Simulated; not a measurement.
# A ladder of settings on random alloy of the bcc Mo-W line, x = 0.5 (54 atoms)

One fixed geometry of random alloy of the bcc Mo-W line, x = 0.5 (54 atoms) is solved on a ladder of settings. A setting counts as converged where the r.m.s. difference of forces stays under 1 % of the r.m.s. force.

Program: an electronic-structure code. Level of theory: Kohn-Sham DFT, PBE, PAW (set soft_2), plane waves. Results are calculated unless marked as measured.

### Step 1. Set-up

The cell holds 54 atoms: 27 Mo and 27 W. Cell: a = 9.518 Å, b = 9.518 Å, c = 9.518 Å, α = 90.0°, β = 90.0°, γ = 90.0°. It derives from Mo (bcc Mo-W) and W, repeated 3×3×3. Bcc Mo-W: 54 atoms, 27 of 54 Mo sites given to W at random, cell and internal coordinates interpolated linearly between the end members (Vegard's rule); not relaxed, displaced by a Gaussian of 0.02 Å. Lattice constants are starting values near those of PBE.

What the set-up can't give: The host structure and its lattice constant were typed by rule, without a check against the phase diagram. The levels lack spin–orbit coupling, which is large for the heavy elements here.

### Step 2. Plane-wave single point

This run is the reference for what follows, at a cutoff of 420 eV.

The input, input.yaml:

```yaml
crystal:
  lattice:
    - [9.5175, 0.0, 0.0]
    - [0.0, 9.5175, 0.0]
    - [0.0, 0.0, 9.5175]
  atoms:
    - { symbol: Mo, position: [0.00341, 0.99871, 0.99889] }
    - { symbol: W, position: [0.16441, 0.16849, 0.16183] }
    - { symbol: Mo, position: [0.00367, 0.9984, 0.334] }
    - { symbol: W, position: [0.16614, 0.16974, 0.49567] }
    - { symbol: W, position: [0.99932, 0.99919, 0.66905] }
    - { symbol: W, position: [0.16436, 0.1663, 0.83149] }
    - { symbol: W, position: [9.0e-05, 0.33456, 0.99769] }
    - { symbol: W, position: [0.16907, 0.50189, 0.16772] }
    - { symbol: Mo, position: [0.00189, 0.3319, 0.33308] }
    - { symbol: Mo, position: [0.1647, 0.49944, 0.50111] }
    - { symbol: Mo, position: [0.99855, 0.3325, 0.66522] }
    - { symbol: W, position: [0.16489, 0.49859, 0.83331] }
    - { symbol: Mo, position: [0.99765, 0.66716, 0.00349] }
    - { symbol: Mo, position: [0.16823, 0.83293, 0.1648] }
    - { symbol: Mo, position: [0.99843, 0.67022, 0.33344] }
    - { symbol: Mo, position: [0.16533, 0.83373, 0.50441] }
    - { symbol: Mo, position: [0.00025, 0.66796, 0.6673] }
    - { symbol: W, position: [0.16593, 0.83093, 0.8326] }
    - { symbol: W, position: [0.33289, 0.00123, 0.00176] }
    - { symbol: W, position: [0.50196, 0.16727, 0.16853] }
    - { symbol: Mo, position: [0.33175, 0.00263, 0.33441] }
    - { symbol: W, position: [0.49937, 0.16769, 0.49984] }
    - { symbol: Mo, position: [0.33571, 0.00319, 0.67126] }
    - { symbol: W, position: [0.49707, 0.16363, 0.83227] }
    - { symbol: W, position: [0.33367, 0.33517, 0.00066] }
    - { symbol: Mo, position: [0.49575, 0.49936, 0.16841] }
    - { symbol: Mo, position: [0.33382, 0.33493, 0.33287] }
    - { symbol: W, position: [0.49958, 0.50039, 0.50086] }
    - { symbol: W, position: [0.33375, 0.33358, 0.66526] }
    - { symbol: Mo, position: [0.50079, 0.50026, 0.83571] }
    - { symbol: W, position: [0.33585, 0.66706, 0.99921] }
    - { symbol: Mo, position: [0.49866, 0.83422, 0.16683] }
    - { symbol: Mo, position: [0.33261, 0.66676, 0.33203] }
    - { symbol: Mo, position: [0.50147, 0.83239, 0.50257] }
    - { symbol: Mo, position: [0.33418, 0.66791, 0.66437] }
    - { symbol: Mo, position: [0.50036, 0.83489, 0.83133] }
    - { symbol: W, position: [0.66611, 7.0e-05, 0.99711] }
    - { symbol: Mo, position: [0.834, 0.16844, 0.16486] }
    - { symbol: Mo, position: [0.6674, 0.99724, 0.33325] }
    - { symbol: Mo, position: [0.82994, 0.16902, 0.50086] }
    - { symbol: Mo, position: [0.66661, 0.99837, 0.66934] }
    - { symbol: W, position: [0.83747, 0.16276, 0.83593] }
    - { symbol: W, position: [0.67009, 0.33404, 0.99748] }
    - { symbol: W, position: [0.83515, 0.49962, 0.1654] }
    - { symbol: Mo, position: [0.66408, 0.33449, 0.335] }
    - { symbol: W, position: [0.83202, 0.50109, 0.4976] }
    - { symbol: W, position: [0.66835, 0.33343, 0.66627] }
    - { symbol: Mo, position: [0.83312, 0.50183, 0.83491] }
    - { symbol: Mo, position: [0.66778, 0.66696, 0.00016] }
    - { symbol: W, position: [0.83463, 0.83382, 0.1681] }
    - { symbol: W, position: [0.66601, 0.66155, 0.33552] }
    - { symbol: W, position: [0.83793, 0.83426, 0.49979] }
    - { symbol: W, position: [0.66638, 0.66642, 0.6667] }
    - { symbol: W, position: [0.83098, 0.83225, 0.83124] }
kpoints:
  mp_grid: { grid: [2, 2, 2] }
hamiltonian:
  xc: pbe
scf:
  occupations: { method: fermi_dirac, width: 0.1 }
output:
  forces: true
  stress: true
  populations: true
  dos:
    method: { smearing: { sigma: 0.1 } }
    de: 0.1
    projected: { site_lists: { Mo: [Mo], W: [W] } }
  eigenvalues: true
  write_density: true
  write_potential: true
  volumetric_format: npy
  elf: true
```

Launch:

```sh
$ dft run input.yaml --threads 4 --pin off --max-ram 8192MiB --backend cpu --events-out ev --progress --plain --runs-dir out
```

Numbers of over 12 decimals in the logs are rounded to 6 here.

The log of the run:

```text
Engine: dft, aarch64-unknown-linux-gnu
Pseudopotentials: kind: paw
Pseudopotential: Mo, paw, valence charge 14, recommended cutoff 420 eV (normal), Mo.paw
Pseudopotential: W, paw, valence charge 14, recommended cutoff 420 eV (normal), W.paw
[... 5 lines on functional and potentials left out ...]
Crystal: 54 atoms, lattice volume = 862.122 Å³
Basis set: ecut = 420 eV, 16831 PW (Γ), exchange–correlation on 128×128×128 points (8 copies of the dense FFT grid, shifted against one another)
Bands: 454, of which v1, the nominal top of the filled ones, is band 378 counted from 1 (377 counted from 0)
Symmetry: 1 space group operations
Space group: P1 (ITA 1), of the structure as read, at distance tolerance 9.5e-5 Å
k-points: 8
[... 5 lines on functional and potentials left out ...]
Initial density: superposition of atomic densities (neutral atoms: chi_scale 0, normalization atom), corrected by the library's trained network
Initial wavefunctions: pseudopotential atomic-orbital guess
Functional: x = pbe(κ = 0.804, μ = 0.219515), c = pbe(β = 0.066725)
SCF iter   1: F=—  HF=-414203.727532 eV  |F-HF|=—  |Δ(HF+E_count)|=         —  Δρ=3.37e-3  dr2=3.75e-1  ethr=1.77e-3  ⟨swp⟩=4.4  Hψ=13231  notcnv=0
preconditioner: auto → Kerker (q_TF=auto, 2.669 Å⁻¹)  [metal: Δε(μ)=0.025 eV  Ē_g=4.605 eV  σ=0.100 eV  W_gap=0.06  n_scr=256 (ndim 8)  ℏωp=22.8 eV  f_vac=0.000  D(μ)=23.83/eV (n_scr^D=170)]
SCF iter   2: F=—  HF=-414203.706647 eV  |F-HF|=—  |Δ(HF+E_count)|=   2.09e-2  Δρ=1.82e-3  dr2=1.17e-1  ethr=4.96e-5  ⟨swp⟩=1.0  Hψ=4184  notcnv=0
SCF iter   3: F=—  HF=-414203.699814 eV  |F-HF|=—  |Δ(HF+E_count)|=   6.83e-3  Δρ=2.26e-4  dr2=1.53e-3  ethr=1.55e-5  ⟨swp⟩=2.0  Hψ=3777  notcnv=0
SCF iter   4: F=—  HF=-414203.699518 eV  |F-HF|=—  |Δ(HF+E_count)|=   2.97e-4  Δρ=5.53e-5  dr2=1.82e-4  ethr=2.03e-7  ⟨swp⟩=2.0  Hψ=4871  notcnv=0
SCF iter   5: F=—  HF=-414203.699499 eV  |F-HF|=—  |Δ(HF+E_count)|=   1.81e-5  Δρ=1.77e-5  dr2=4.86e-6  ethr=2.41e-8  ⟨swp⟩=2.0  Hψ=4359  notcnv=0
SCF iter   6: F=—  HF=-414203.702195 eV  |F-HF|=—  |Δ(HF+E_count)|=   2.70e-3  Δρ=3.65e-6  dr2=1.88e-7  ethr=6.42e-10  ⟨swp⟩=2.0  Hψ=5120  notcnv=0
SCF iter   7: F=-414203.702195 eV  HF=-414203.702195 eV  |F-HF|=4.83e-9  |Δ(HF+E_count)|=   1.75e-8  Δρ=6.05e-7  dr2=6.45e-9  ethr=1.32e-11  ⟨swp⟩=10.2  Hψ=20303  notcnv=0
SCF 1 converged in 7 iterations: F = -414203.702195 eV  dr2 = 6.45e-9
  greatest PAW one-centre occupation: 1.000 electrons in one spin orbital (limit 2), on the W atom at site 49 (counted from 0), in its partial waves of l = 0
SCF converged after 7 iterations
Free energy (F): -414203.702195 eV
Harris-Foulkes:  -414203.702195 eV  (|F-HF|=4.83e-9)
Internal energy: -414202.872445 eV  (E = F + TS)
E sigma→0 (E₀):  -414203.287320 eV
Entropy (-TS):   -0.829750 eV (-15.366 meV/atom)
Fermi energy:    21.516135 eV
--- Per-component energies (eV) ---
  E_band       = -3930.090985
  E_kinetic    = 24029.352046
  E_local      = -37907.137605  (includes V_loc(G=0)·N_el)
  E_nonlocal   = 3858.420153
  E_hartree    = 12983.689381
  E_xc         = -12157.806698
  E_vxc        = -12625.903192  (∫ρ·V_xc dr)
  E_paw        = -317615.489328  (= ΣΔE_a)
  E_vpaw       = -7252.200717  (= ΣTr[D̂ρ^β])
  E_aug_tail   = -0.000517  (compensation charges beyond the density's cutoff)
  E_ewald      = -87393.899876
  E_smearing   = -0.829750  (= −TS)
  E_closure    = -0.000000  (closes the sum)
  Σ components = -414203.702195   (vs F -414203.702195, Δ=0.00e0)
--- Forces (eV/Å), atoms counted from 1 ---
  atom   1  Mo    -0.47658554     0.02289046     0.28714239
  atom   2  W      0.43495340    -0.20705062     0.61677926
  atom   3  Mo    -0.48230129     0.35839682    -0.09838198
  atom   4  W      0.04203564    -0.49603588     0.47747115
  atom   5  W      0.22990869     0.16402205    -0.53870131
  atom   6  W      0.43626315     0.08973568     0.03447055
  atom   7  W      0.08831702    -0.05706642     0.33941212
  atom   8  W     -0.47112617    -0.09176307    -0.04588217
  atom   9  Mo    -0.38046228     0.33020972    -0.17459496
  atom  10  Mo     0.19325494     0.25107585    -0.14913366
  atom  11  Mo     0.16364193     0.20291741     0.05775230
  atom  12  W      0.25731257     0.32702577    -0.09078300
  atom  13  Mo     0.50672719    -0.02391985    -0.48737632
  atom  14  Mo    -0.10499849     0.14480989     0.34281855
[...]
atom  53  W      0.10468496    -0.01115226    -0.00048756
  atom  54  W      0.31084732    -0.00193394     0.47315534
  max |Σ_I F_I| component: 5.24e-6 eV/Å
--- Stress (GPa, compression-positive) ---
        0.122868       0.008463      -0.014393
        0.008463       0.048317       0.020900
       -0.014393       0.020900       0.078201
  P = ⅓ Tr σ = 0.0831 GPa (0.831 kbar)
--- Band table (eV; the first three rows and the last of 8) ---
  k-point 0: bands = ["-52.5408", "-52.5299", "-52.5221", "-52.5119", [... 438 levels ...], "23.8743", "23.8879", "23.9027", "23.9334", "23.9432", "23.9512", "23.9590", "23.9780", "23.9807", "24.0068", "24.0096", "24.0255"]
[...]
--- Löwdin populations: 54 sites ---
  site symbol       q [e]
     0     Mo     14.0545
     1      W     13.7567
     2     Mo     14.0107
[...]
53      W     13.7512
  spilling = 0.007570 (of n_electrons = 756.000000)
```

Run time: 3.1 min. Hardware: 4 threads of Arm Neoverse V1, shared host; peak memory 6.7 GiB; 12 min of CPU time.

Reading the cycles: dr2 is the Hartree energy of the density residual (eV), the measure of convergence; HF is the Harris–Foulkes estimate of the energy, which meets the free energy F at convergence.

The run gave:

* free energy: -414203.7022 eV
* free energy per atom: -7670.4389 eV/atom
* SCF cycles: 7
* pressure: 0.08313 GPa
* r.m.s. force component: 0.3157 eV/Å
* longest force: 1.074 eV/Å
* Fermi energy: 21.52 eV
* levels partly filled by over 2 per cent: 85
* spilling of the projection: 0.00757

The r.m.s. force component of 0.32 eV/Å and the pressure of 0.083 GPa set the scale for the differences below.

### Step 3. Functional PBEsol

PBEsol restores the gradient expansion of exchange for slowly varying densities and usually gives shorter bonds in solids than PBE.

This step: Kohn-Sham DFT, PBEsol, PAW (set soft_2), plane waves.

input.yaml, as its differences from that of step 2:

```diff
@@ -10,3 +10,3 @@
 hamiltonian:
-  xc: pbe
+  xc: pbesol
 scf:
@@ -22,5 +22 @@
   eigenvalues: true
-  write_density: true
-  write_potential: true
-  volumetric_format: npy
-  elf: true
```

The log of the run:

```text
[...]
Crystal: 54 atoms, lattice volume = 862.122 Å³
Basis set: ecut = 420 eV, 16831 PW (Γ), exchange–correlation on 128×128×128 points (8 copies of the dense FFT grid, shifted against one another)
Bands: 454, of which v1, the nominal top of the filled ones, is band 378 counted from 1 (377 counted from 0)
Symmetry: 1 space group operations
[...]
k-points: 8
[...]
SCF iter   1: F=—  HF=-409159.355230 eV  |F-HF|=—  |Δ(HF+E_count)|=         —  Δρ=6.54e-3  dr2=1.19e0  ethr=1.77e-3  ⟨swp⟩=4.4  Hψ=13232  notcnv=0
[...]
SCF iter   6: F=—  HF=-409159.247037 eV  |F-HF|=—  |Δ(HF+E_count)|=   2.70e-3  Δρ=4.59e-6  dr2=2.95e-7  ethr=1.71e-9  ⟨swp⟩=2.0  Hψ=5044  notcnv=0
SCF iter   7: F=-409159.247037 eV  HF=-409159.247037 eV  |F-HF|=8.96e-9  |Δ(HF+E_count)|=   3.46e-8  Δρ=8.07e-7  dr2=1.12e-8  ethr=1.32e-11  ⟨swp⟩=7.2  Hψ=12390  notcnv=0
SCF 1 converged in 7 iterations: F = -409159.247037 eV  dr2 = 1.12e-8
[...]
SCF converged after 7 iterations
Free energy (F): -409159.247037 eV
[...]
Internal energy: -409158.401418 eV  (E = F + TS)
E sigma→0 (E₀):  -409158.824228 eV
Entropy (-TS):   -0.845619 eV (-15.660 meV/atom)
Fermi energy:    21.360975 eV
[...]
Σ components = -409159.247037   (vs F -409159.247037, Δ=0.00e0)
--- Forces (eV/Å), atoms counted from 1 ---
  atom   1  Mo    -0.45800165     0.03527186     0.26461561
  atom   2  W      0.42927101    -0.19782165     0.57510714
  atom   3  Mo    -0.47001822     0.34033168    -0.09128421
  atom   4  W      0.04142113    -0.47456762     0.46158783
[...]
atom  54  W      0.28931100     0.00730691     0.44525041
  max |Σ_I F_I| component: 3.79e-6 eV/Å
--- Stress (GPa, compression-positive) ---
       -8.060801       0.009110      -0.013398
        0.009110      -8.135550       0.018809
       -0.013398       0.018809      -8.104369
  P = ⅓ Tr σ = -8.1002 GPa (-81.002 kbar)
--- Band table (eV; the first three rows and the last of 8) ---
[...]
--- Löwdin populations: 54 sites ---
  site symbol       q [e]
     0     Mo     14.0491
     1      W     13.7620
     2     Mo     14.0067
[...]
53      W     13.7565
  spilling = 0.007550 (of n_electrons = 756.000000)
```

The job ended after 2.8 min (4 threads; peak memory 6.7 GiB).

Forces differ from the reference by 18 meV/Å r.m.s., 5.6 % of their size; the pressure by -8.2 GPa.

### Step 4. Support functions low

The cell is solved in localised support functions. The level low gives here a grid of 48×48×48 points and a radius of 3.84 Å.

This step: Kohn-Sham DFT, PBE, PAW (set soft_2), localised support functions (low).

input.yaml, the sections that differ from step 3:

```yaml
hamiltonian:
  xc: pbe
scf:
  occupations: { method: fermi_dirac, width: 0.1 }
  eigensolver: { kind: { support_functions: { accuracy: low } } }
  max_iter: 150
output:
  forces: true
  stress: true
# crystal, kpoints: as in step 3
```

The log of the run:

```text
Warning: scf.eigensolver.kind.support_functions: disabling space-group detection — the functions' gradient is summed over unrotated k-points, so no spatial operation reduces the k-mesh or symmetrises the density; time reversal is kept, so that k and −k are solved as one point where they differ and the mesh holds both, and exact exchange and, on two spinor components, a DFT+U term hold to it where the run has them: [...]
settings of this run that can trade accuracy for cost: scf.eigensolver.kind.support_functions; scf.eigensolver.kind.support_functions.accuracy: low [...]
[...]
Crystal: 54 atoms, lattice volume = 862.122 Å³
Basis set: ecut = 420 eV, 16831 PW (Γ), exchange–correlation on 128×128×128 points (8 copies of the dense FFT grid, shifted against one another)
Bands: 454, of which v1, the nominal top of the filled ones, is band 378 counted from 1 (377 counted from 0)
Symmetry: 1 space group operations
k-points: 8
[...]
Eigensolver: Support functions (low, 48×48×48 points, laid for a spacing of at most 0.237286 Å, radius 3.836115 Å, 0 species' potentials softened for the grid, 2 wholly corrected for its errors in the mean over positions, 2 with the egg-box correction, energy correction by stochastic trace)
[...]
SCF iter   1: F=—  HF=-414204.006362 eV  |F-HF|=—  |Δ(HF+E_count)|=         —  Δρ=8.38e-2  dr2=9.96e1  ethr=1.00e-1
[...]
SCF iter   8: F=—  HF=-414203.679770 eV  |F-HF|=—  |Δ(HF+E_count)|=   8.19e-3  Δρ=2.34e-5  dr2=7.15e-6  ethr=1.02e-8  κ⁻¹=1.2e-7(r=6)
SCF iter   9: F=-414203.686088 eV  HF=-414203.686089 eV  |F-HF|=8.29e-7  |Δ(HF+E_count)|=   6.32e-3  Δρ=8.96e-6  dr2=1.08e-6  ethr=9.46e-10
SCF 1 converged in 9 iterations: F = -414203.760064 eV  dr2 = 1.08e-6
[...]
SCF converged after 9 iterations
Stability not checked: this state was not tested for a lower state beside it, because the mixer in use, unlike msr1, does not test its closes by its own steps (another_mixer; see scf.mixing.algorithm and scf.lower_state_search)
Free energy (F): -414203.760064 eV
[...]
Internal energy: -414202.932620 eV  (E = F + TS)
E sigma→0 (E₀):  -414203.346342 eV
Entropy (-TS):   -0.827444 eV (-15.323 meV/atom)
Fermi energy:    21.517238 eV
[...]
Σ components = -414203.760064   (vs F -414203.760064, Δ=0.00e0)
--- Forces (eV/Å), atoms counted from 1 ---
  atom   1  Mo    -0.47589860     0.02233250     0.28930877
  atom   2  W      0.43497814    -0.20662155     0.61748362
  atom   3  Mo    -0.48279656     0.35657997    -0.09689145
  atom   4  W      0.04205671    -0.49590306     0.47819170
[...]
atom  54  W      0.31181066    -0.00151665     0.47343315
  max |Σ_I F_I| component: 1.04e-2 eV/Å
--- Stress (GPa, compression-positive) ---
        0.151534       0.008442      -0.014546
        0.008442       0.076983       0.020844
       -0.014546       0.020844       0.106425
  P = ⅓ Tr σ = 0.1116 GPa (1.116 kbar)
--- Band table (eV; the first three rows and the last of 8) ---
[...]
guard bands above this table: 44 of the run's 454 bands (output.publish_guard_bands: true publishes all)
[...]
```

Wall time 2.4 min (4 threads); peak memory 2.5 GiB.

The program notes that the band table was not solved further than the SCF left it and it switched symmetry off.

Keys that differ from the reference: support_functions.accuracy = "low" and scf.max_iter = 150.

Forces differ from the reference by 0.94 meV/Å r.m.s., 0.30 % of their size, well within a tolerance of 1 %; the energy by -1.1 meV/atom and the pressure by +0.029 GPa. The two runs also began from different starting densities, which bears on cycles and time.

[end of part 1 of 3]

[Logs are printed without paths, hosts, clocks, repeated set-up lines and the standing remarks that a program may print on its own settings, such as how far it seeks lower states.]

[Hosts, paths, dates, database ids (printed as entryN), source tags and the programs' standing remarks are cut or masked in the printed files.]
